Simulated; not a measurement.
# Ti2CS2 MXene bilayer (AB) in a perpendicular field

Wanted: the out-of-plane response of the Ti2CS2 MXene bilayer (AB). A positive field points along +c.

Main program and level: unnamed code; plane-wave DFT, PBE-D3(BJ), built-in PAW.

**1. Set-up**

The cell holds 10 atoms: 4 S, 4 Ti and 2 C. Its edges and angles: a = 3.100 Å, b = 3.100 Å, c = 32.817 Å, α = 90.0°, β = 90.0°, γ = 120.0°. Regions: layer 1: Ti2CS2 MXene, 5 atoms (2 S, 2 Ti and 1 C); layer 2: Ti2CS2 MXene, 5 atoms (2 S, 2 Ti and 1 C). Vacuum lies along c.

**2. Relaxing the slab**

The starting cell is a guess, so the in-plane lattice and the atoms are relaxed first, with the slab cut off from its images along the normal. The program lengthens the vector along the normal by itself, so c and the volume that it reports differ from the typed ones.

input.yaml

```yaml
crystal:
  lattice:
    - [3.10024, 0.0, 0.0]
    - [-1.55012, 2.6848865978, 0.0]
    - [0.0, 0.0, 32.8169840333]
  atoms:
    - { symbol: S, position: [0.3333333333, 0.6666666667, 0.2742482365] }
    - { symbol: Ti, position: [0.6666666667, 0.3333333333, 0.3269945188] }
    - { symbol: C, position: [0.0, 0.0, 0.3642700986] }
    - { symbol: Ti, position: [0.3333333333, 0.6666666667, 0.4015456784] }
    - { symbol: S, position: [0.6666666667, 0.3333333333, 0.4542919606] }
    - { symbol: S, position: [0.6666666667, 0.3333333333, 0.5457080394] }
    - { symbol: Ti, position: [0.0, 0.0, 0.5984543216] }
    - { symbol: C, position: [0.3333333333, 0.6666666667, 0.6357299014] }
    - { symbol: Ti, position: [0.6666666667, 0.3333333333, 0.6730054812] }
    - { symbol: S, position: [0.0, 0.0, 0.7257517635] }
  periodic: [true, true, false]
kpoints:
  mp_grid: { grid: [12, 12, 1] }
hamiltonian:
  xc: pbe
  dispersion: d3bj
scf:
  occupations: { method: fermi_dirac, width: 0.05 }
  convergence: { dr2_threshold: 1.0e-09 }
relax:
  f_tol: 0.004
  max_steps: 90
  cell: {}
output:
  write_potential: true
  write_density: true
  volumetric_format: npy
```

The run is started by

```sh
> dft run input.yaml --threads 4 --pin off --max-ram 6144MiB --backend cpu --events-out ev --progress --plain --runs-dir out
```

Numbers of over 12 decimals in the logs are rounded to 6 here.

Log:

```text
Warning: crystal.periodic: the lattice vector that does not repeat stood 0.000° off the slab's normal, 32.817 Å along it as the deck builds it. The run solves the slab on a vector along the normal, 53.434 Å long, with every atom where it was (on the deck's vector they left 18.00 Å outside them, and the widest stretch free of ions among them is 3.00 Å). A fractional position that the run reports is one of the run's ce [...]
Warning: relax.cell: scf.convergence.dr2_threshold = 1e-9 eV is looser than the 1.62368581779e-10 eV advised for a relaxation that steers and ends on the stress (1e-10 eV for each atom of the cell: 10, times the square of relax.cell.stress_2d_tol = 0.05 N/m over 24.8 Å (the atoms' height at the walk's start and 5 Å past either face), 2.015e-2 GPa, over a crystal's default 0.05). What an SCF threshold leaves in a stress goes as its square root, and in the free energy as the threshold itself, and one threshold admits the most on a small cell: [figures from the program's tests cut] Set scf.convergence.dr2_threshold to 1.62368581779e-10 eV or tighter. [rest of the remark cut]
crystal.periodic: the lattice vector that does not repeat stood 0.000° off the slab's normal, 32.817 Å along it as the deck builds it. The run solves the slab on a vector along the normal, 53.434 Å long, with every atom where it was (on the deck's vector they left 18.00 Å outside them, and the widest stretch free of ions among them is 3.00 Å). A fractional position that the run reports is one of the run's cell, which [...]
Engine: dft, aarch64-unknown-linux-gnu
Pseudopotentials: kind: paw
Pseudopotential: S, paw, valence charge 6, recommended cutoff 420 eV (normal), S.paw
Pseudopotential: Ti, paw, valence charge 12, recommended cutoff 420 eV (normal), Ti.paw
Pseudopotential: C, paw, valence charge 4, recommended cutoff 420 eV (normal), C.paw
Functional definition: PBE
  parameter kappa = 0.804
  parameter beta = 0.066725
  exchange = pbe_x(kappa = kappa, mu = beta*pi^2/3)
  correlation = pbe_c(beta = beta)
Crystal: 10 atoms, lattice volume = 444.773 Å³
Basis set: ecut = 420 eV, 8675 PW (Γ), exchange–correlation on 48×48×720 points (8 copies of the dense FFT grid, shifted against one another)
Bands: 50, of which v1, the nominal top of the filled ones, is band 40 counted from 1 (39 counted from 0)
Symmetry: 12 space group operations
Space group: P-3m1 (ITA 164), of the structure as read, at distance tolerance 7.6e-5 Å
k-points: 19 of 144
Non-local potential: S, projectors of the file, l = 0: 2, l = 1: 2, l = 2: 2
Non-local potential: Ti, projectors of the file, l = 0: 3, l = 1: 2, l = 2: 3, l = 3: 1
Non-local potential: C, projectors of the file, l = 0: 2, l = 1: 2, l = 2: 1
PAW form: soft (Blöchl's): semilocal exchange-correlation on the pseudo side does not see the compensation charge
PAW one-centre angular grid: S, 110 points (default); XC on 64 Gauss nodes
PAW one-centre angular grid: Ti, 590 points (default); XC on 64 Gauss nodes
PAW one-centre angular grid: C, 110 points (default); XC on 64 Gauss nodes
Initial density: superposition of atomic densities (neutral atoms: chi_scale 0, normalization atom), corrected by the library's trained network
Initial wavefunctions: pseudopotential atomic-orbital guess
Functional: x = pbe(κ = 0.804, μ = 0.219515), c = pbe(β = 0.066725)
SCF iter   1: F=—  HF=-14122.354262 eV  |F-HF|=—  |Δ(HF+E_count)|=         —  Δρ=3.10e-3  dr2=9.54e-2  ethr=1.77e-3  ⟨swp⟩=10.7  Hψ=5506  notcnv=0  defer=17
preconditioner: auto → LDOS  [metal: Δε(μ)=0.030 eV  Ē_g=6.788 eV  σ=0.050 eV  W_gap=0.15  n_scr=34 (ndim 8)  ℏωp=12.2 eV  f_vac=0.656  D(μ)=3.94/eV (n_scr^D=20)  β→1.0]
SCF iter   2: F=—  HF=-14122.357660 eV  |F-HF|=—  |Δ(HF+E_count)|=   3.40e-3  Δρ=2.92e-3  dr2=8.05e-2  ethr=1.19e-4  ⟨swp⟩=3.6  Hψ=2427  notcnv=0  defer=54
SCF iter   3: F=—  HF=-14122.345329 eV  |F-HF|=—  |Δ(HF+E_count)|=   1.23e-2  Δρ=5.45e-4  dr2=3.23e-3  ethr=1.01e-4  ⟨swp⟩=2.7  Hψ=1550  notcnv=0  defer=54
SCF iter   4: F=—  HF=-14122.345392 eV  |F-HF|=—  |Δ(HF+E_count)|=   6.36e-5  Δρ=1.82e-4  dr2=1.95e-4  ethr=4.04e-6  ⟨swp⟩=3.2  Hψ=1790  notcnv=0  defer=54
SCF iter   5: F=—  HF=-14122.345344 eV  |F-HF|=—  |Δ(HF+E_count)|=   4.87e-5  Δρ=3.92e-5  dr2=3.78e-6  ethr=2.43e-7  ⟨swp⟩=3.2  Hψ=2015  notcnv=0  defer=54
SCF iter   6: F=—  HF=-14122.345356 eV  |F-HF|=—  |Δ(HF+E_count)|=   1.24e-5  Δρ=1.28e-5  dr2=1.43e-6  ethr=4.72e-9  ⟨swp⟩=3.7  Hψ=2408  notcnv=0  defer=54
SCF iter   7: F=—  HF=-14122.345356 eV  |F-HF|=—  |Δ(HF+E_count)|=   1.24e-7  Δρ=3.40e-6  dr2=7.49e-8  ethr=1.79e-9  ⟨swp⟩=3.4  Hψ=1953  notcnv=0  defer=54
SCF iter   8: F=—  HF=-14122.345356 eV  |F-HF|=—  |Δ(HF+E_count)|=   7.66e-8  Δρ=8.84e-7  dr2=4.22e-9  ethr=9.36e-11  ⟨swp⟩=3.3  Hψ=1956  notcnv=0  defer=54
SCF iter   9: F=-14122.345356 eV  HF=-14122.345356 eV  |F-HF|=1.87e-9  |Δ(HF+E_count)|=   1.54e-8  Δρ=2.51e-7  dr2=7.69e-10  ethr=1.25e-12  ⟨swp⟩=12.5  Hψ=7775  notcnv=0
SCF 1 converged in 9 iterations: F = -14122.345356 eV  dr2 = 7.69e-10
  greatest PAW one-centre occupation: 0.999 electrons in one spin orbital (limit 2), on the Ti atom at site 8 (counted from 0), in its partial waves of l = 0
relax step   1: F+E_penalty+E_count = -14122.34535610 eV  Δ(F+E_penalty+E_count) = +0.000e0 eV  max|allowed force component| = 1.899e0 eV/Å  Δτ_max = 0.0000 Å  P = +0.268 N/m  Ω = 444.773 Å³  fix = [c, alpha, beta]  reactions: c +0.000 N/m  (9 SCF iters, accepted)
Crystal: 10 atoms, lattice volume = 458.175 Å³
Basis set: ecut = 420 eV, 8855 PW (Γ), exchange–correlation on 48×48×720 points (8 copies of the dense FFT grid, shifted against one another)
Initial density: handed on by an earlier stage of this run
Initial wavefunctions: those handed on with the density
iter 1 solved again at ethr=2.17e-4 eV; its pass at ethr=3.10e-3 eV (dr2=1.73e-1 eV) is discarded
SCF iter   1: F=—  HF=-14123.005752 eV  |F-HF|=—  |Δ(HF+E_count)|=         —  Δρ=5.64e-3  dr2=1.75e-1  ethr=2.17e-4  ⟨swp⟩=4.0  Hψ=7074  notcnv=0
preconditioner: auto → LDOS  [metal: Δε(μ)=0.035 eV  Ē_g=6.891 eV  σ=0.050 eV  W_gap=0.17  n_scr=34 (ndim 8)  ℏωp=12.0 eV  f_vac=0.666  D(μ)=2.15/eV (n_scr^D=14)  β→1.0]
SCF iter   2: F=—  HF=-14123.035375 eV  |F-HF|=—  |Δ(HF+E_count)|=   2.96e-2  Δρ=6.37e-3  dr2=3.21e-1  ethr=2.17e-4  ⟨swp⟩=5.1  Hψ=2221  notcnv=0  defer=2
SCF iter   3: F=—  HF=-14122.974859 eV  |F-HF|=—  |Δ(HF+E_count)|=   6.05e-2  Δρ=1.58e-3  dr2=2.14e-2  ethr=2.17e-4  ⟨swp⟩=4.5  Hψ=2200  notcnv=0  defer=10
[...]
SCF iter   8: F=—  HF=-14123.015745 eV  |F-HF|=—  |Δ(HF+E_count)|=   4.69e-5  Δρ=4.40e-6  dr2=5.09e-8  ethr=1.95e-9  ⟨swp⟩=3.2  Hψ=1743  notcnv=0  defer=40
SCF iter   9: F=—  HF=-14123.015745 eV  |F-HF|=—  |Δ(HF+E_count)|=   7.22e-8  Δρ=1.70e-6  dr2=1.81e-8  ethr=6.36e-11  ⟨swp⟩=3.5  Hψ=2150  notcnv=0  defer=40
SCF iter  10: F=—  HF=-14123.015745 eV  |F-HF|=—  |Δ(HF+E_count)|=   1.11e-8  Δρ=8.08e-7  dr2=4.90e-9  ethr=2.26e-11  ⟨swp⟩=3.0  Hψ=1565  notcnv=0  defer=40
SCF iter  11: F=-14123.015745 eV  HF=-14123.015745 eV  |F-HF|=1.16e-9  |Δ(HF+E_count)|=   4.43e-9  Δρ=2.82e-7  dr2=3.88e-10  ethr=1.25e-12  ⟨swp⟩=9.2  Hψ=7544  notcnv=0
SCF 3 converged in 11 iterations: F = -14123.015745 eV  dr2 = 3.88e-10
relax step   3: F+E_penalty+E_count = -14123.01574510 eV  Δ(F+E_penalty+E_count) = -4.184e-2 eV  max|allowed force component| = 1.241e-1 eV/Å  Δτ_max = 0.1213 Å  P = +1.891 N/m  Ω = 460.498 Å³  energy of the carried Pulay correction = -2.524e-3 eV  fix = [c, alpha, beta]  reactions: c +0.000 N/m  (11 SCF iters, accepted)
[...]
relax step   4: F+E_penalty+E_count = -14123.02078813 eV  Δ(F+E_penalty+E_count) = -5.043e-3 eV  max|allowed force component| = 5.803e-3 eV/Å  Δτ_max = 0.0236 Å  P = +0.158 N/m  Ω = 462.188 Å³  energy of the carried Pulay correction = -2.790e-3 eV  fix = [c, alpha, beta]  reactions: c +0.000 N/m  (10 SCF iters, accepted)
[...]
relax step   5: F+E_penalty+E_count = -14123.02077630 eV  Δ(F+E_penalty+E_count) = +1.183e-5 eV  max|allowed force component| = 1.914e-3 eV/Å  Δτ_max = 0.0056 Å  P = -0.008 N/m  Ω = 462.518 Å³  energy of the carried Pulay correction = -2.842e-3 eV  fix = [c, alpha, beta]  reactions: c -0.000 N/m  (8 SCF iters, accepted)
Initial wavefunctions: pseudopotential atomic-orbital guess (no wavefunctions were taken with the density)
iter 1 solved again at ethr=4.52e-7 eV; its pass at ethr=3.10e-3 eV (dr2=3.61e-4 eV) is discarded
SCF iter   1: F=—  HF=-14123.022707 eV  |F-HF|=—  |Δ(HF+E_count)|=         —  Δρ=1.16e-4  dr2=4.29e-6  ethr=4.52e-7  ⟨swp⟩=5.9  Hψ=9436  notcnv=0
preconditioner: auto → LDOS  [insulator: Δε(μ)=0.153 eV  Ē_g=6.919 eV  σ=0.050 eV  W_gap=0.62  n_scr=34 (ndim 8)  ℏωp=12.0 eV  f_vac=0.667  D(μ)=1.54/eV (n_scr^D=12)  ε∞_Penn≈4.0  β→1.0]
SCF iter   2: F=—  HF=-14123.024148 eV  |F-HF|=—  |Δ(HF+E_count)|=   1.44e-3  Δρ=3.31e-5  dr2=6.87e-6  ethr=5.36e-9  ⟨swp⟩=4.3  Hψ=2593  notcnv=0
SCF iter   3: F=—  HF=-14123.024148 eV  |F-HF|=—  |Δ(HF+E_count)|=   7.47e-7  Δρ=2.07e-5  dr2=2.92e-6  ethr=5.36e-9  ⟨swp⟩=3.1  Hψ=1830  notcnv=0
SCF iter   4: F=—  HF=-14123.024146 eV  |F-HF|=—  |Δ(HF+E_count)|=   1.52e-6  Δρ=6.97e-6  dr2=4.35e-7  ethr=3.65e-9  ⟨swp⟩=2.4  Hψ=1296  notcnv=0
SCF iter   5: F=—  HF=-14123.024147 eV  |F-HF|=—  |Δ(HF+E_count)|=   1.08e-6  Δρ=1.21e-6  dr2=9.62e-9  ethr=5.44e-10  ⟨swp⟩=3.0  Hψ=1734  notcnv=0
SCF iter   6: F=-14123.024147 eV  HF=-14123.024147 eV  |F-HF|=2.04e-8  |Δ(HF+E_count)|=   5.28e-9  Δρ=2.41e-7  dr2=2.28e-10  ethr=1.25e-12  ⟨swp⟩=13.8  Hψ=9314  notcnv=0
SCF 6 converged in 6 iterations: F = -14123.024147 eV  dr2 = 2.28e-10
relax step   6: F+E_penalty+E_count = -14123.02414732 eV  Δ(F+E_penalty+E_count) = -3.371e-3 eV  max|allowed force component| = 1.915e-3 eV/Å  Δτ_max = 0.0000 Å  P = +0.048 N/m  Ω = 462.518 Å³  fix = [c, alpha, beta]  reactions: c +0.000 N/m  stress off target by 4.85e-2 N/m on what of the cell is left free  SCF on the basis re-selected at this cell (its energy is not comparable with the rows above)  (6 SCF iters)
basis re-selected at this cell: Δ(F+E_penalty+E_count) = -3.371e-3 eV, ΔP = +0.056 N/m vs the last step (what re-selecting the basis moved, of the pressure what is left beyond the Pulay correction that the steps carried, after the strain that the cell walked since its last selection, with what the two solves' SCF thresholds leave and, on support functions, any second-order correction that the steps lacked; it is no m [...]
WARN: The input density's exchange-correlation potential varies sharply where the density is thin. Do not read a vacuum level from v_tot or v_xc, or from such a field of the output density. On a cell that repeats whose density bears no net charge and no dipole along the vacuum's axis use v_es (v_loc + v_h of the components); under efield.dipole_correction with no amplitude use v_es + v_field, which holds any external [...]
SCF converged after 6 iterations
Free energy (F): -14123.024147 eV
Harris-Foulkes:  -14123.024147 eV  (|F-HF|=2.04e-8)
Internal energy: -14123.009923 eV  (E = F + TS)
E sigma→0 (E₀):  -14123.017035 eV
Entropy (-TS):   -0.014224 eV (-1.422 meV/atom)
Fermi energy:    -6.118746 eV
--- Per-component energies (eV) ---
  E_band       = -1962.798987
  E_kinetic    = 1700.385917
  E_local      = -533696.694654  (includes V_loc(G=0)·N_el)
  E_nonlocal   = 190.678493
  E_hartree    = 265758.969720
  E_xc         = -881.388036
  E_vxc        = -966.069754  (∫ρ·V_xc dr)
  E_paw        = -6785.071352  (= ΣΔE_a)
  E_vpaw       = -709.043516  (= ΣTr[D̂ρ^β])
  E_aug_tail   = 0.000548  (compensation charges beyond the density's cutoff)
  E_ewald      = 259593.892049
  E_disp       = -3.782607  (pairwise vdW)
  E_smearing   = -0.014224  (= −TS)
  E_closure    = 0.000000  (closes the sum)
  Σ components = -14123.024147   (vs F -14123.024147, Δ=0.00e0)
--- Forces (eV/Å), atoms counted from 1 ---
  atom   1  S     -0.00000000     0.00000000    -0.00049169
  atom   2  Ti     0.00000000    -0.00000000    -0.00147188
  atom   3  C     -0.00000000     0.00000000     0.00191473
  atom   4  Ti    -0.00000000     0.00000000     0.00132103
  atom   5  S      0.00000000    -0.00000000    -0.00176424
  atom   6  S      0.00000000     0.00000000     0.00176424
  atom   7  Ti     0.00000000    -0.00000000    -0.00132103
  atom   8  C      0.00000000    -0.00000000    -0.00191473
  atom   9  Ti     0.00000000     0.00000000     0.00147188
  atom  10  S      0.00000000    -0.00000000     0.00049169
  max |Σ_I F_I| component: 1.82e-17 eV/Å
--- 2D stress c σ (N/m, compression-positive) ---
        0.048454       0.000000       0.000000
        0.000000       0.048454      -0.000000
        0.000000      -0.000000       0.000000
  P = ½ c Tr σ = 0.0485 N/m
--- Band table (eV; the first three rows and the last of 19) ---
  k-point 0: bands = [... 36 lower, -5.2396, -5.2396, -5.2382, -5.2382, -5.1626, -4.9341, -4.9341, -4.8844, ... 6 higher]
  k-point 1: bands = [... 36 lower, -6.0206, -5.9785, -5.7325, -5.7136, -5.2585, -5.1108, -4.5967, -4.5710, ... 6 higher]
  k-point 2: bands = [... 36 lower, -6.8181, -6.3866, -6.2207, -6.1964, -5.5662, -5.4730, -4.4514, -4.4357, ... 6 higher]
  k-point 18: bands = [... 36 lower, -8.3426, -8.2415, -8.2415, -7.8353, -4.1656, -4.1656, -3.9843, -3.9331, ... 6 higher]
  the weakly bound empty levels are not read free of the cell's end (no_gap_told)
--- Relaxed structure (5 steps of the walk, 5 accepted, 1 SCFs on fresh bases) ---
  F+E_penalty+E_count = -14123.02414732 eV   max|allowed force component| = 1.915e-3 eV/Å   (the final SCF, on the basis selected at the relaxed cell)
  cell:  # Å, volume = 462.5176 Å³
    - [3.161478, 0.0, 0]
    - [-1.580739, 2.737920, 0]
    - [0, 0, 53.433968]
  atoms:
    - { symbol: S, position: [0.333333, 0.666667, 0.173489] }
    - { symbol: Ti, position: [0.666667, 0.333333, 0.202505] }
    - { symbol: C, position: [3.626071578624128e-17, 1.545060376069693e-17, 0.225057] }
    - { symbol: Ti, position: [0.333333, 0.666667, 0.247728] }
    - { symbol: S, position: [0.666667, 0.333333, 0.276504] }
    - { symbol: S, position: [0.666667, 0.333333, 0.337656] }
    - { symbol: Ti, position: [3.313348703954423e-17, 1.5450603760696926e-17, 0.366432] }
    - { symbol: C, position: [0.333333, 0.666667, 0.389103] }
    - { symbol: Ti, position: [0.666667, 0.333333, 0.411655] }
    - { symbol: S, position: [2.810544442596815e-17, 1.5450603760696932e-17, 0.440671] }
```

Elapsed: 54 s, on 4 threads of Arm Neoverse V2, shared host; peak memory 1.2 GiB.

Relaxation path:

```tsv
step	energy less that of the first step (eV)	largest force component (eV/Å)	volume (Å³)
1	0.0000	1.8994	444.77
2	-0.6285	0.6951	458.17
3	-0.6704	0.1241	460.50
4	-0.6754	0.0058	462.19
5	-0.6754	0.0019	462.52
6*	-0.6788	0.0019	462.52
```

Relaxation steps marked * repeat the geometry before them on a plane-wave basis chosen anew for their cell, so energy and pressure can jump there.

Forces are held to the 12 operations that the run works with; a distortion that breaks them can't arise in this run.

```tsv
cell as run	before	after	change
a (Å)	3.100	3.161	+2.0 %
b (Å)	3.100	3.161	+2.0 %
```

The atoms that moved most (Å, along periodic axes as changes of fractional coordinates times the final cell, across vacuum about the mean position):

```tsv
atom	dx	dy	dz	length
S10	0.000	0.000	-0.270	0.270
S1	0.000	0.000	0.270	0.270
S5	0.000	0.000	-0.134	0.134
S6	0.000	0.000	0.134	0.134
Ti9	0.000	0.000	-0.090	0.090
Ti2	0.000	0.000	0.090	0.090
C8	0.000	0.000	-0.071	0.071
C3	0.000	0.000	0.071	0.071
```

This step gave:

```yaml
energy_at_zero_smearing: -14123.0170 eV
```

The lattice constant a goes from 3.100 to 3.161 Å.

(Continued in part 2 of 3.)

[Logs are printed without paths, hosts, clocks, repeated set-up lines and the standing remarks that a program may print on its own settings, such as how far it seeks lower states.]

[Hosts, paths, dates, database ids (printed as entryN), source tags and the programs' standing remarks are cut or masked in the printed files.]

[Maps of the electrostatic potential energy from the program leave out the sawtooth potential of an applied field or a dipole correction, so their vacuum need not be flat; planar profiles and work functions include it.]
